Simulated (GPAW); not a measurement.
**1T-VSSe monolayer in an electric field**

How does 1T-VSSe monolayer screen a perpendicular field?

Method: GPAW, PAW setups; layer in a repeated cell with vacuum, relaxation of atoms and in-plane cell, in the first sound run; inputs show where later runs differ, in GPAW 26.7.0.

### 1. The structure

The cell holds 3 atoms: 1 Se, 1 V and 1 S. Cell: a = 3.250 Å, b = 3.250 Å, c = 17.366 Å, α = 90.0°, β = 90.0°, γ = 120.0°. Vacuum lies along c.

Structure file:

```cif
data_structure
_symmetry_space_group_name_H-M 'P 1'
_symmetry_Int_Tables_number 1
_cell_length_a 3.2500
_cell_length_b 3.2500
_cell_length_c 17.3661
_cell_angle_alpha 90.000
_cell_angle_beta 90.000
_cell_angle_gamma 120.000
_cell_volume 158.85
loop_
_atom_site_label
_atom_site_type_symbol
_atom_site_fract_x
_atom_site_fract_y
_atom_site_fract_z
_atom_site_occupancy
Se1 Se 0.66667 0.33333 0.40308 1
V2 V 0.00000 0.00000 0.50647 1
S3 S 0.33333 0.66667 0.59692 1
```

### 2. Relaxation

Forces are removed first; all later runs use this geometry.

run.py reads:

```python
import json
import numpy as np
from ase import Atoms
from ase.filters import FrechetCellFilter
from ase.optimize import BFGS
from gpaw import GPAW, PW

slab = Atoms(
    ['Se', 'V', 'S'],
    positions=[
        [1.62500, 0.93819, 7.00000],
        [0.00000, 0.00000, 8.79543],
        [-0.00000, 1.87639, 10.36609]],
    cell=[[3.25, 0.0, 0.0], [-1.625, 2.81458, 0.0], [0.0, 0.0, 17.3661]],
    pbc=[True, True, True],
    magmoms=[0.0, 1.0, 0.0])

slab.calc = GPAW(mode=PW(600), xc='PBE', kpts={'size': (12, 12, 1), 'gamma': True},
                 occupations={'name': 'fermi-dirac', 'width': 0.05}, nbands='160%',
                 convergence={'density': 1e-05}, maxiter=200,
                 symmetry={'tolerance': 1e-3}, txt='slab.txt')
result = {}
# The in-plane cell is free; stress needs a cell that repeats along all three vectors
path = []
opt = BFGS(FrechetCellFilter(slab, mask=[1, 1, 0, 0, 0, 1]), maxstep=0.2)
opt.attach(lambda: path.append((slab.get_potential_energy(), slab.positions.tolist(), slab.get_forces().tolist())))
result['relaxed'] = bool(opt.run(fmax=0.02, steps=45))
result['path'] = path
result['cell'] = slab.cell.tolist()
print('in-plane lattice', slab.cell.cellpar().round(4)[[0, 1, 5]])
energy = slab.get_potential_energy()
fermi = slab.calc.get_fermi_level()
v = slab.calc.get_electrostatic_potential().mean((0, 1)) - fermi
n = slab.calc.get_pseudo_density().mean((0, 1))
L = slab.cell[2, 2]
z = np.arange(len(v)) * L / len(v)
low, high = slab.positions[:, 2].min(), slab.positions[:, 2].max()
below, above = np.interp([low - 4.8, high + 4.8], z, v)
slopes = [np.interp(x, z, np.gradient(v, z)) for x in (low - 4.8, high + 4.8)]
eps = np.array([[slab.calc.get_eigenvalues(k, s) for k in range(len(slab.calc.get_ibz_k_points()))]
                for s in range(slab.calc.get_number_of_spins())]) - fermi
top, bottom = eps[eps < 0].max(), eps[eps > 0].min()
dipole = slab.get_dipole_moment()[2]
print(f'energy {energy:.4f} eV, Fermi level {fermi:.4f} eV, dipole {dipole:.5f} e A')
print(f'potential 4.8 A off the faces, from the Fermi level: lower {below:.4f} eV, upper {above:.4f} eV')
print(f'slope of the potential there: lower {slopes[0]:.5f}, upper {slopes[1]:.5f} eV/A')
print(f'nearest levels on the mesh: {top:.4f} and {bottom:.4f} eV')
print('magnetic moment', round(slab.get_magnetic_moment(), 3))
result.update(energy=energy, fermi=fermi, dipole=dipole, below=below, above=above, slopes=slopes, edges=[top, bottom],
              z=z.tolist(), v=v.tolist(), n=n.tolist(), positions=slab.positions.tolist(),
              forces=slab.get_forces(apply_constraint=False).tolist(), moments=slab.get_magnetic_moments().tolist())
json.dump(result, open('result.json', 'w'))
```

Started as:

```sh
> OMP_NUM_THREADS=1 OPENBLAS_NUM_THREADS=1 python run.py
```

What it wrote:

```text
Step          Energy          fmax
BFGS:    0      -18.162766        1.823699
BFGS:    1      -18.243317        1.506723
BFGS:    2      -18.400490        0.499488
BFGS:    3      -18.412854        0.281643
BFGS:    4      -18.417931        0.238009
BFGS:    5      -18.427482        0.260972
BFGS:    6      -18.430227        0.273460
BFGS:    7      -18.435052        0.145586
BFGS:    8      -18.435763        0.042439
BFGS:    9      -18.435831        0.003260
in-plane lattice [  3.2842   3.2842 120.    ]
energy -18.4302 eV, Fermi level -1.0301 eV, dipole -0.03591 e A
potential 4.8 A off the faces, from the Fermi level: lower 5.1200 eV, upper 5.3098 eV
slope of the potential there: lower -0.04024, upper -0.04008 eV/A
nearest levels on the mesh: -0.1114 and 0.0351 eV
magnetic moment 0.717
```

It took 11 min on 1 thread of Intel Xeon 6975P-C (Granite Rapids), shared host; peak memory 0.45 GiB.

Numbers from this step:

```
dipole along the normal                    : -0.03591 e·Å
levels nearest the Fermi level on the mesh : -0.1114, 0.03512 eV from the Fermi level
site moments                               : -0.04686, 0.7060, -0.01732 μB
sum of the site moments                    : 0.6418 μB
```

Electrostatic potential energy of an electron (without an applied field's), less the Fermi level, planar mean against z:

| z (Å) | electrostatic potential energy of an electron (without an applied field's), less the Fermi level, planar mean (eV) |
| --- | --- |
| 0 | 5.21 |
| 1 | 5.17 |
| 2 | 5.13 |
| 3 | 5.09 |
| 4 | 5.05 |
| 5 | 4.93 |
| 6 | 3.29 |
| 7 | -18.1 |
| 8 | -4.23 |
| 9 | -12.4 |
| 10 | -14.7 |
| 11 | 1.67 |
| 12 | 5.27 |
| 13 | 5.38 |
| 14 | 5.35 |
| 15 | 5.31 |
| 16 | 5.27 |
| 17 | 5.23 |

The pseudo valence density, planar mean by z:

| z (Å) | pseudo valence density, planar mean (e/Å³) |
| --- | --- |
| 0.00 | 0 |
| 0.52 | 0 |
| 0.87 | 0 |
| 1.39 | 0 |
| 1.91 | 0 |
| 2.26 | 0 |
| 2.78 | 5.6e-6 |
| 3.30 | 2.6e-5 |
| 3.65 | 7.3e-5 |
| 4.17 | 3.4e-4 |
| 4.69 | 0.00160 |
| 5.04 | 0.00455 |
| 5.56 | 0.0223 |
| 6.08 | 0.104 |
| 6.43 | 0.250 |
| 6.95 | 0.319 |
| 7.47 | 0.420 |
| 7.81 | 0.410 |
| 8.34 | 0.604 |
| 8.86 | 1.59 |
| 9.38 | 0.534 |
| 9.73 | 0.479 |
| 10.25 | 0.374 |
| 10.77 | 0.307 |
| 11.11 | 0.140 |
| 11.64 | 0.0283 |
| 12.16 | 0.00528 |
| 12.50 | 0.00175 |
| 13.02 | 3.4e-4 |
| 13.55 | 7.0e-5 |
| 13.89 | 2.5e-5 |
| 14.41 | 4.7e-6 |
| 14.93 | 1.7e-6 |
| 15.28 | 0 |
| 15.80 | 0 |
| 16.32 | 0 |
| 16.67 | 0 |
| 17.19 | 0 |

Site moment by atom:

| atom | site moment (μB) |
| --- | --- |
| Se1 | -0.047 |
| V2 | 0.706 |
| S3 | -0.017 |

The relaxation lowered the energy of the cell by 0.273 eV (energies extrapolated to zero smearing; the optimiser's log prints free energies). The largest force left on a free atom is 0.0033 eV/Å.

### 3. Plane waves, PBE

The work function is the vacuum plateau of the electrostatic potential less the Fermi level; a dipole layer lets the two faces have plateaus of their own.

This step: GPAW, PAW setups; slab in vacuum (GPAW 26.7.0).

The cell differs from the one that the last finished run ended in (c 17.366 → 17.036 Å).

run.py: that of step 2 with these lines changed.

```diff
@@ -3,4 +3,2 @@
 from ase import Atoms
-from ase.filters import FrechetCellFilter
-from ase.optimize import BFGS
 from gpaw import GPAW, PW
@@ -10,22 +8,15 @@
     positions=[
-        [1.62500, 0.93819, 7.00000],
-        [0.00000, 0.00000, 8.79543],
-        [-0.00000, 1.87639, 10.36609]],
-    cell=[[3.25, 0.0, 0.0], [-1.625, 2.81458, 0.0], [0.0, 0.0, 17.3661]],
-    pbc=[True, True, True],
+        [1.64212, 0.94807, 7.00000],
+        [-0.00000, -0.00000, 8.64217],
+        [-0.00000, 1.89616, 10.03632]],
+    cell=[[3.28424, 0.0, 0.0], [-1.64212, 2.84423, 0.0], [0.0, 0.0, 17.0363]],
+    pbc=[True, True, False],
     magmoms=[0.0, 1.0, 0.0])
 
-slab.calc = GPAW(mode=PW(600), xc='PBE', kpts={'size': (12, 12, 1), 'gamma': True},
+slab.calc = GPAW(mode=PW(400), xc='PBE', kpts={'size': (12, 12, 1), 'gamma': True},
                  occupations={'name': 'fermi-dirac', 'width': 0.05}, nbands='160%',
                  convergence={'density': 1e-05}, maxiter=200,
+                 poissonsolver={'dipolelayer': 'xy'},
                  symmetry={'tolerance': 1e-3}, txt='slab.txt')
 result = {}
-# The in-plane cell is free; stress needs a cell that repeats along all three vectors
-path = []
-opt = BFGS(FrechetCellFilter(slab, mask=[1, 1, 0, 0, 0, 1]), maxstep=0.2)
-opt.attach(lambda: path.append((slab.get_potential_energy(), slab.positions.tolist(), slab.get_forces().tolist())))
-result['relaxed'] = bool(opt.run(fmax=0.02, steps=45))
-result['path'] = path
-result['cell'] = slab.cell.tolist()
-print('in-plane lattice', slab.cell.cellpar().round(4)[[0, 1, 5]])
 energy = slab.get_potential_energy()
```

What it wrote:

```text
energy -18.3921 eV, Fermi level -0.9515 eV, dipole -0.02520 e A
potential 4.8 A off the faces, from the Fermi level: lower 4.9740 eV, upper 5.4636 eV
slope of the potential there: lower -0.00011, upper 0.00007 eV/A
nearest levels on the mesh: -0.1088 and 0.0347 eV
magnetic moment 0.717
```

Elapsed: 53 s, on 1 thread; peak memory 0.23 GiB.

Numbers from this step:

* dipole along the normal: -0.02520 e·Å
* levels nearest the Fermi level on the mesh: -0.1088, 0.03474 eV from the Fermi level
* upper work function: 5.464 eV
* lower work function: 4.974 eV
* site moments: -0.04677, 0.7046, -0.01709 μB
* sum of the site moments: 0.6407 μB

The electrostatic potential energy of an electron (without an applied field's), less the Fermi level, planar mean by z:

z (Å), electrostatic potential energy of an electron (without an applied field's), less the Fermi level, planar mean (eV) and a bar from the least value:
```
      0.0        5.2 ##############################
      0.5        5.0 #############################
      1.0        5.0 #############################
      1.5        5.0 #############################
      2.0        5.0 #############################
      2.5        5.0 #############################
      3.0        5.0 #############################
      3.5        5.0 #############################
      4.0        5.0 #############################
      4.5        4.9 #############################
      5.0        4.8 #############################
      5.5        4.4 #############################
      6.0        2.2 ##########################
      6.5       -6.5 ################
      7.0      -20.7 
      7.5       -8.2 ##############
      8.0       -5.1 ##################
      8.5      -13.0 #########
      9.0       -9.8 ############
      9.5       -7.0 ################
     10.0      -17.5 ####
     10.5       -4.8 ##################
     11.0        3.2 ###########################
     11.5        5.0 #############################
     12.0        5.4 ##############################
     12.5        5.4 ##############################
     13.0        5.5 ##############################
     13.5        5.5 ##############################
     14.0        5.5 ##############################
     14.5        5.5 ##############################
     15.0        5.5 ##############################
     15.5        5.5 ##############################
     16.0        5.5 ##############################
     16.5        5.5 ##############################
```

Pseudo valence density, planar mean against z:

| z (Å) | pseudo valence density, planar mean (e/Å³) |
| --- | --- |
| 3 | 1.7e-5 |
| 4 | 3.5e-4 |
| 5 | 0.00707 |
| 6 | 0.133 |
| 7 | 0.227 |
| 8 | 0.439 |
| 9 | 0.918 |
| 10 | 0.388 |
| 11 | 0.126 |
| 12 | 0.00543 |
| 13 | 2.2e-4 |
| 14 | 1.0e-5 |

The potential is flat to 1.1e-4 eV/Å where it is read, so the vacuum is wide enough.

### 4. Field on

A uniform field along the normal polarises the slab; the atoms stay fixed, so this is the electronic response alone.

run.py: that of step 3 with these lines changed.

```diff
@@ -4,2 +4,3 @@
 from gpaw import GPAW, PW
+from gpaw.external import ConstantElectricField
 
@@ -19,2 +20,3 @@
                  poissonsolver={'dipolelayer': 'xy'},
+                 external=ConstantElectricField(-0.2, [0, 0, 1]),
                  symmetry={'tolerance': 1e-3}, txt='slab.txt')
```

What it wrote:

```text
energy -18.4025 eV, Fermi level -0.9447 eV, dipole -0.07871 e A
potential 4.8 A off the faces, from the Fermi level: lower 4.4457 eV, upper 5.9704 eV
slope of the potential there: lower -0.00007, upper 0.00010 eV/A
nearest levels on the mesh: -0.1124 and 0.0334 eV
magnetic moment 0.714
```

The job ended after 3 min (1 thread; peak memory 0.38 GiB).

Numbers from this step:

| Item | Value |
| --- | --- |
| dipole along the normal | -0.07871 e·Å |
| levels nearest the Fermi level on the mesh | -0.1124, 0.03343 eV from the Fermi level |
| site moments | -0.04665, 0.7030, -0.01775 μB |
| sum of the site moments | 0.6386 μB |
| potential below the slab, the applied field's own ramp left out | 4.446 eV from the Fermi level |
| potential above the slab, the applied field's own ramp left out | 5.970 eV from the Fermi level |

Table of electrostatic potential energy of an electron (without an applied field's), less the Fermi level, planar mean by z:

z (Å), electrostatic potential energy of an electron (without an applied field's), less the Fermi level, planar mean (eV) and a bar from the least value:
```
        0        5.2 #############################
        1        4.4 ############################
        2        4.4 ############################
        3        4.4 ############################
        4        4.4 ############################
        5        4.3 ############################
        6        1.7 #########################
        7      -21.0 
        8       -5.2 ##################
        9       -9.7 #############
       10      -17.2 ####
       11        3.6 ###########################
       12        5.9 ##############################
       13        6.0 ##############################
       14        6.0 ##############################
       15        6.0 ##############################
       16        6.0 ##############################
```

The dipole is now -0.0787 e Å, against -0.025 in the run without a field.

### 5. In a field

run.py: that of step 4 with these lines changed.

```diff
@@ -20,3 +20,3 @@
                  poissonsolver={'dipolelayer': 'xy'},
-                 external=ConstantElectricField(-0.2, [0, 0, 1]),
+                 external=ConstantElectricField(-0.1, [0, 0, 1]),
                  symmetry={'tolerance': 1e-3}, txt='slab.txt')
```

What it wrote:

```text
energy -18.3960 eV, Fermi level -0.9477 eV, dipole -0.05199 e A
potential 4.8 A off the faces, from the Fermi level: lower 4.7092 eV, upper 5.7164 eV
slope of the potential there: lower -0.00009, upper 0.00008 eV/A
nearest levels on the mesh: -0.1133 and 0.0341 eV
magnetic moment 0.716
```

Run time: 3 min. Hardware: 1 thread; peak memory 0.38 GiB.

This step gave:

| Property | Result |
| --- | --- |
| dipole along the normal | -0.05199 e·Å |
| levels nearest the Fermi level on the mesh | -0.1133, 0.03407 eV from the Fermi level |
| site moments | -0.04672, 0.7039, -0.01743 μB |
| sum of the site moments | 0.6397 μB |
| potential below the slab, the applied field's own ramp left out | 4.709 eV from the Fermi level |
| potential above the slab, the applied field's own ramp left out | 5.716 eV from the Fermi level |

Electrostatic potential energy of an electron (without an applied field's), less the Fermi level, planar mean against z:

| z (Å) | electrostatic potential energy of an electron (without an applied field's), less the Fermi level, planar mean (eV) |
| --- | --- |
| 0.0 | 5.21 |
| 0.5 | 4.71 |
| 1.0 | 4.71 |
| 1.5 | 4.71 |
| 2.0 | 4.71 |
| 2.5 | 4.71 |
| 3.0 | 4.71 |
| 3.5 | 4.71 |
| 4.0 | 4.70 |
| 4.5 | 4.68 |
| 5.0 | 4.58 |
| 5.5 | 4.11 |
| 6.0 | 1.97 |
| 6.5 | -6.65 |
| 7.0 | -20.8 |
| 7.5 | -8.34 |
| 8.0 | -5.10 |
| 8.5 | -13.0 |
| 9.0 | -9.74 |
| 9.5 | -6.90 |
| 10.0 | -17.3 |
| 10.5 | -4.66 |
| 11.0 | 3.40 |
| 11.5 | 5.25 |
| 12.0 | 5.62 |
| 12.5 | 5.69 |
| 13.0 | 5.71 |
| 13.5 | 5.72 |
| 14.0 | 5.72 |
| 14.5 | 5.72 |
| 15.0 | 5.72 |
| 15.5 | 5.72 |
| 16.0 | 5.72 |
| 16.5 | 5.72 |

The dipole is now -0.0520 e Å, against -0.025 in the run without a field.

### 6. In a field

run.py: that of step 5 with these lines changed.

```diff
@@ -20,3 +20,3 @@
                  poissonsolver={'dipolelayer': 'xy'},
-                 external=ConstantElectricField(-0.1, [0, 0, 1]),
+                 external=ConstantElectricField(-0.05, [0, 0, 1]),
                  symmetry={'tolerance': 1e-3}, txt='slab.txt')
```

What it wrote:

```text
energy -18.3937 eV, Fermi level -0.9495 eV, dipole -0.03863 e A
potential 4.8 A off the faces, from the Fermi level: lower 4.8414 eV, upper 5.5898 eV
slope of the potential there: lower -0.00010, upper 0.00007 eV/A
nearest levels on the mesh: -0.1111 and 0.0344 eV
magnetic moment 0.716
```

The job ended after 3.1 min (1 thread; peak memory 0.38 GiB).

Table of electrostatic potential energy of an electron (without an applied field's), less the Fermi level, planar mean by z:

| z (Å) | electrostatic potential energy of an electron (without an applied field's), less the Fermi level, planar mean (eV) |
| --- | --- |
| 0 | 5.22 |
| 1 | 4.84 |
| 2 | 4.84 |
| 3 | 4.84 |
| 4 | 4.83 |
| 5 | 4.71 |
| 6 | 2.09 |
| 7 | -20.7 |
| 8 | -5.08 |
| 9 | -9.76 |
| 10 | -17.4 |
| 11 | 3.29 |
| 12 | 5.49 |
| 13 | 5.59 |
| 14 | 5.59 |
| 15 | 5.59 |
| 16 | 5.59 |

### 7. Field on

run.py: that of step 6 with these lines changed.

```diff
@@ -20,3 +20,3 @@
                  poissonsolver={'dipolelayer': 'xy'},
-                 external=ConstantElectricField(-0.05, [0, 0, 1]),
+                 external=ConstantElectricField(0.05, [0, 0, 1]),
                  symmetry={'tolerance': 1e-3}, txt='slab.txt')
```

What it wrote:

```text
energy -18.3912 eV, Fermi level -0.9536 eV, dipole -0.01191 e A
potential 4.8 A off the faces, from the Fermi level: lower 5.1068 eV, upper 5.3375 eV
slope of the potential there: lower -0.00012, upper 0.00006 eV/A
nearest levels on the mesh: -0.1066 and 0.0350 eV
magnetic moment 0.718
```

Run time: 3.2 min. Hardware: 1 thread; peak memory 0.38 GiB.

### 8. Field on

run.py: that of step 7 with these lines changed.

```diff
@@ -20,3 +20,3 @@
                  poissonsolver={'dipolelayer': 'xy'},
-                 external=ConstantElectricField(0.05, [0, 0, 1]),
+                 external=ConstantElectricField(0.1, [0, 0, 1]),
                  symmetry={'tolerance': 1e-3}, txt='slab.txt')
```

What it wrote:

```text
energy -18.3909 eV, Fermi level -0.9559 eV, dipole 0.00146 e A
potential 4.8 A off the faces, from the Fermi level: lower 5.2400 eV, upper 5.2117 eV
slope of the potential there: lower -0.00014, upper 0.00005 eV/A
nearest levels on the mesh: -0.1044 and 0.0354 eV
magnetic moment 0.718
```

It took 2.9 min on 1 thread; peak memory 0.38 GiB.

The dipole is now 0.00146 e Å, against -0.025 in the run without a field.

### 9. Field on

run.py: that of step 8 with these lines changed.

```diff
@@ -20,3 +20,3 @@
                  poissonsolver={'dipolelayer': 'xy'},
-                 external=ConstantElectricField(0.1, [0, 0, 1]),
+                 external=ConstantElectricField(0.2, [0, 0, 1]),
                  symmetry={'tolerance': 1e-3}, txt='slab.txt')
```

What it wrote:

```text
energy -18.3924 eV, Fermi level -0.9612 eV, dipole 0.02822 e A
potential 4.8 A off the faces, from the Fermi level: lower 5.5074 eV, upper 4.9609 eV
slope of the potential there: lower -0.00018, upper 0.00004 eV/A
nearest levels on the mesh: -0.1000 and 0.0360 eV
magnetic moment 0.72
```

The job ended after 3.1 min (1 thread; peak memory 0.38 GiB).

The dipole is now 0.0282 e Å, against -0.025 in the run without a field.

(Part 1 of 2 ends here.)

[Logs are printed without paths, hosts, clocks, repeated set-up lines and the standing remarks that a program may print on its own settings, such as how far it seeks lower states.]

[Hosts, paths, dates, database ids (printed as entryN), source tags and the programs' standing remarks are cut or masked in the printed files.]
